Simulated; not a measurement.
# BaH2 (model cell, started as rutile): phonon inputs changed, part 2 of 3

Aim: a phonon run on BaH2 (model cell, started as rutile) at the usual settings, then tests of other inputs against it.

DFT PBEsol, scalar-relativistic, plane waves, PAW.

So far, lowest optical zone-centre mode (cm⁻¹): step 2 (phonons on a q mesh) -187.

The structure was built from a prototype and need not be the compound's stable phase.

### Step 3. Test: spin polarisation on

The change under test: spin polarisation on. A non-magnetic cell should fall back to the same result. Against the base run the input also has no Raman tensors, no q mesh and Gaussian smearing of 0.05 eV.

Contents of input.yaml:

```yaml
crystal:
  lattice:
    - [5.7680838201, 0.0, 0.0]
    - [0.0, 5.7680838201, 0.0]
    - [0.0, 0.0, 4.3488321063]
  atoms:
    - { symbol: Ba, position: [0.0, 0.0, 0.0], spin: 1.0 }
    - { symbol: Ba, position: [0.5, 0.5, 0.5] }
    - { symbol: H, position: [0.318651767, 0.318651767, 0.0] }
    - { symbol: H, position: [0.681348233, 0.681348233, 0.0] }
    - { symbol: H, position: [0.818651767, 0.181348233, 0.5] }
    - { symbol: H, position: [0.181348233, 0.818651767, 0.5] }
kpoints:
  mp_grid: { grid: [4, 4, 6] }
hamiltonian:
  xc: pbesol
scf:
  occupations: { method: gaussian, width: 0.05 }
output:
  eigenvalues: true
  populations: true
magnetization:
  spin_polarized: true
phonons:
  method: dfpt
  dielectric: true
  rigid_motions: translations
```

Launch:

```sh
> dft run input.yaml --threads 8 --pin off --max-ram 14336MiB --backend cpu --events-out ev --progress --plain --runs-dir out
```

Numbers of over 12 decimals in the logs are rounded to 6 here.

The log of the run:

```text
[...]
Crystal: 6 atoms, lattice volume = 144.689 Å³
Basis set: ecut = 420 eV, 2835 PW (Γ), exchange–correlation on 80×80×60 points (8 copies of the dense FFT grid, shifted against one another)
Bands: 19, of which v1, the nominal top of the filled ones, is band 12 counted from 1 (11 counted from 0)
Symmetry: 8 space group operations
[...]
k-points: 28 of 96
[...]
Starting moments: Σ|m| = 1 μB on 1 of 6 sites
[...]
SCF 1 converged in 12 iterations: F = -11789.777288 eV  dr2 = 1.68e-10
[...]
Bands: 18, of which v1, the nominal top of the filled ones, is band 12 counted from 1 (11 counted from 0)
Symmetry: 16 space group operations
k-points: 52 of 96 (irreducible under 1 space group operation, time reversal used)
[...]
Stability of the state it starts from, as read at its close in the collinear treatment: not read negative (Ritz values of 1 − χ₀K, real part plus size of imaginary part, from 0.74 to 0.97, by its mixing steps under the symmetry group of the SCF that read it); its run was given moments
iter 1 solved again at ethr=7.76e-8 eV; its pass at ethr=3.10e-3 eV (dr2=1.86e-5 eV) is discarded
SCF iter   1: F=—  HF=-11789.777288 eV  |F-HF|=—  |Δ(HF+E_count)|=         —  Δρ=1.34e-7 (↑1.34e-7 ↓1.34e-7)  dr2=1.90e-10  dr2_m=0.00e0  M=0.000 μB ∫|m|=0.000 μB  β_m=0.30  ethr=7.76e-8  ⟨swp⟩=3.1  Hψ=9081  notcnv=0
eigensolver tolerance schedule: the retry pair's looser diagonalisation over-reported the residual by 97939.37 of it (diagonalisation noise at an unbounded share of the residual, at the tolerance the schedule requests for it); recorded, not acted on — ethr = c·dr2/N_el stays at c = 1.0e-1
[...]
spin=Collinear: Resta preconditioning applied to the charge; magnetization (m = ρ↑ − ρ↓) channel mixes plain (no charge-response kernel on spin).
SCF iter   2: F=—  HF=-11789.777288 eV  |F-HF|=—  |Δ(HF+E_count)|=   9.68e-8  Δρ=1.07e-7 (↑1.07e-7 ↓1.07e-7)  dr2=1.02e-10  dr2_m=0.00e0  M=0.000 μB ∫|m|=0.000 μB  β_m=0.49  ethr=1.00e-12  ⟨swp⟩=3.6  Hψ=2200  notcnv=0
SCF iter   3: F=-11789.777288 eV  HF=-11789.777288 eV  |F-HF|=4.55e-11  |Δ(HF+E_count)|=  9.64e-11  Δρ=5.17e-8 (↑5.17e-8 ↓5.17e-8)  dr2=3.81e-11  dr2_m=0.00e0  M=0.000 μB ∫|m|=0.000 μB  ethr=1.00e-12  ⟨swp⟩=7.3  Hψ=4725  notcnv=0
SCF 2 converged in 3 iterations: F = -11789.777288 eV  dr2 = 3.81e-11
[...]
Bands: 13, of which v1, the nominal top of the filled ones, is band 12 counted from 1 (11 counted from 0)
k-points: 24 of 288
[...]
Eigensolver: Dense (48 Hₖ)
SCF iter   1: F=—  HF=-11789.775867 eV  |F-HF|=—  |Δ(HF+E_count)|=         —  Δρ=7.35e-5 (↑7.35e-5 ↓7.35e-5)  dr2=7.45e-6  dr2_m=6.90e-23  M=0.000 μB ∫|m|=0.000 μB  β_m=0.30  ethr=1.00e-1
[...]
SCF iter   3: F=-11789.775875 eV  HF=-11789.775875 eV  |F-HF|=4.12e-8  |Δ(HF+E_count)|=   3.86e-6  Δρ=3.84e-6 (↑3.84e-6 ↓3.84e-6)  dr2=6.92e-8  dr2_m=1.09e-25  M=0.000 μB ∫|m|=0.000 μB  ethr=1.50e-8
SCF 1 converged in 3 iterations: F = -11789.775875 eV  dr2 = 6.92e-8
[...]
SCF converged after 3 iterations
Magnetization: 0.0000 μB (12.0000 up, 12.0000 down)
Absolute magnetization: 0.0000 μB (∫|ρ↑−ρ↓|)
[...]
Per-site moments (μB) at R_I (Å): [(0.0, 1.072227), (0.0, 1.072227), (0.0, 1.072227), (0.0, 1.072227), (0.0, 1.072227), (0.0, 1.072227)]
Free energy (F): -11789.777288 eV
[...]
Internal energy: -11789.777288 eV  (E = F + TS)
E sigma→0 (E₀):  -11789.777288 eV
Fermi energy:    3.866964 eV
[...]
--- Band table (eV; the first three rows and the last of 104) ---
  k-point 0 ↑: bands = [... 8 lower, 0.0850, 1.1983, 3.0387, 3.0387, 4.6941, 5.6142, 6.5165, 7.5835, ... 2 higher]
  k-point 1 ↑: bands = [... 8 lower, 0.4149, 1.4584, 2.7347, 2.7347, 4.8873, 5.8916, 6.8637, 7.1835, ... 2 higher]
  k-point 2 ↑: bands = [... 8 lower, 1.1823, 1.9082, 2.2315, 2.2315, 5.4571, 6.3760, 6.5307, 6.5307, ... 2 higher]
  k-point 51 ↓: bands = [... 8 lower, 1.7848, 1.7848, 2.2088, 2.2088, 5.4615, 5.4615, 7.1222, 7.1222, ... 2 higher]
[...]
ASR residual: 2.624e-5 → 0.000e0 eV/Å²; symmetrization residual: 2.125e-7 eV/Å²
  ASR residual per site (eV/Å²): 8.04e-6 8.04e-6 2.62e-5 2.62e-5 2.62e-5 2.62e-5
[...]
ε∞ (high-frequency dielectric tensor):
        3.418277     0.000000     0.000000
        0.000000     3.418277     0.000000
        0.000000     0.000000     3.704134
[...]
Born effective charges Z* (e; rows j = field, columns β = displacement):
    site 0:
         2.12503    0.02965    0.00000
         0.02965    2.12503    0.00000
         0.00000    0.00000    2.40548
    site 1:
         2.12503   -0.02965    0.00000
        -0.02965    2.12503    0.00000
         0.00000    0.00000    2.40548
    site 2:
        -1.06251   -0.18334    0.00000
        -0.18334   -1.06251    0.00000
         0.00000    0.00000   -1.20274
    site 3:
        -1.06251   -0.18334    0.00000
        -0.18334   -1.06251    0.00000
         0.00000    0.00000   -1.20274
    site 4:
        -1.06251    0.18334    0.00000
         0.18334   -1.06251    0.00000
         0.00000    0.00000   -1.20274
    site 5:
        -1.06251    0.18334    0.00000
         0.18334   -1.06251    0.00000
         0.00000    0.00000   -1.20274
  Z* charge neutrality: 2.881e-3 e pre-enforcement
  solved inside a basis spanned on kpoints, on 6×6×8 k-points, its susceptibility summed on 8×8×10: ε∞ is read to err by 9.7e-3, Z* by 1.1e-2 e (field_mesh: kpoints solves on kpoints); Z* is corrected for what the basis lacks
  optical modes at Γ without the LO–TO term, one row a degenerate level:
      ω (cm⁻¹)  modes    IR ((D/Å)²/amu)
       -187.34      2            75.3615
       -140.85      1             0.0000
         60.85      1             0.0000
        115.21      2             9.2966
        518.37      1             0.0000
        617.61      1           134.3798
        673.55      1             0.0000
        762.53      2           131.2413
        781.97      2             0.0000
        924.62      1             0.0000
       1028.88      1             0.0000
  optical modes at Γ + LO–TO along q̂ = [1.0000, 0.0000, 0.0000]:
      ω (cm⁻¹)  modes    IR ((D/Å)²/amu)
       -187.34      1            37.6807
       -140.85      1             0.0000
         60.85      1             0.0000
         73.08      1             0.5536
        115.21      1             4.6483
        298.27      1            15.2332
        518.37      1             0.0000
        617.61      1           134.3798
[...]
optical modes at Γ + LO–TO along q̂ = [0.0000, 1.0000, 0.0000]:
      ω (cm⁻¹)  modes    IR ((D/Å)²/amu)
[...]
1028.88      1             0.0000
  optical modes at Γ + LO–TO along q̂ = [0.0000, 0.0000, 1.0000]:
      ω (cm⁻¹)  modes    IR ((D/Å)²/amu)
       -187.34      2            75.3615
       -140.85      1             0.0000
         60.85      1             0.0000
        115.21      2             9.2966
        518.37      1             0.0000
        673.55      1             0.0000
        762.53      2           131.2413
        781.97      2             0.0000
        924.62      1             0.0000
        957.19      1           134.3798
       1028.88      1             0.0000
--- Löwdin populations: 6 sites ---
  site symbol       q [e]    m [muB]
     0     Ba      8.4653     0.0000
     1     Ba      8.4653     0.0000
     2      H      1.6679     0.0000
     3      H      1.6679     0.0000
     4      H      1.6679     0.0000
     5      H      1.6679     0.0000
  spilling = 0.016582 (of n_electrons = 24.000000)
```

Elapsed: 33 s, on 8 threads of Arm Neoverse V2, shared host; peak memory 1.3 GiB.

Numbers from this step:

```yaml
gap_by_spin: 1.655, 1.655 eV
sum_rule_residual_before_enforcement: 2.62e-5 eV/Å²
miss_of_the_charge_sum_rule: 0.002881 e
estimated_error_of_the_dielectric_tensor: 0.009731
estimated_error_of_the_born_charges: 0.01140 e
mean_high_frequency_dielectric_constant: 3.514
largest_born_charge_third_of_the_trace: 2.219 e
```

Without the LO-TO term. Patterns of degenerate modes are one choice out of their space. Modes at Γ, with each element's share of the kinetic energy (negative means imaginary):

| mode | frequency (cm⁻¹) | symmetry | Ba % | H % |
| --- | --- | --- | --- | --- |
| 1 | -187.3 | Eu | 12 | 88 |
| 2 | -187.3 | Eu | 12 | 88 |
| 3 | -140.8 | B1g | 0 | 100 |
| 4 | 0.0 | acoustic | 99 | 1 |
| 5 | 0.0 | acoustic | 99 | 1 |
| 6 | 0.0 | acoustic | 99 | 1 |
| 7 | 60.9 | B1u | 99 | 1 |
| 8 | 115.2 | Eu | 88 | 12 |
| 9 | 115.2 | Eu | 88 | 12 |
| 10 | 518.4 | A2g | 0 | 100 |
| 11 | 617.6 | A2u | 1 | 99 |
| 12 | 673.5 | B1u | 1 | 99 |
| 13 | 762.5 | Eu | 1 | 99 |
| 14 | 762.5 | Eu | 1 | 99 |
| 15 | 782.0 | Eg | 0 | 100 |
| 16 | 782.0 | Eg | 0 | 100 |
| 17 | 924.6 | A1g | 0 | 100 |
| 18 | 1028.9 | B2g | 0 | 100 |

Displacements in mode 1 (-187.3 cm⁻¹), the largest set to 1:
```
Ba1  0.01  0.04  0.00
Ba2 -0.03 -0.05  0.00
H3   0.42 -0.30  0.00
H4   0.42 -0.30  0.00
H5   1.00  0.96  0.00
H6   1.00  0.96  0.00
```

Displacements in mode 15 (782.0 cm⁻¹), the largest set to 1:
```
Ba1  0.00  0.00  0.00
Ba2  0.00  0.00  0.00
H3   0.00  0.00 -0.01
H4   0.00  0.00  0.01
H5   0.00  0.00  1.00
H6   0.00  0.00 -1.00
```

With spin polarisation on the modes at Γ move by less than 0.1 cm⁻¹.

The log warns of the k mesh: “the force constants stand on the 4×4×6 k-mesh, whose period is 13.55 times the interband length at k = (0.0000, 0.0000, 0.0000) (spin ↑), direct gap 1.655 eV, under 14: take them and everything formed from them as unconverged”.

(Part 2 of 3 ends here.)

[Logs are printed without paths, hosts, clocks, repeated set-up lines and the standing remarks that a program may print on its own settings, such as how far it seeks lower states.]

[Hosts, paths, dates, database ids (printed as entryN), source tags and the programs' standing remarks are cut or masked in the printed files.]
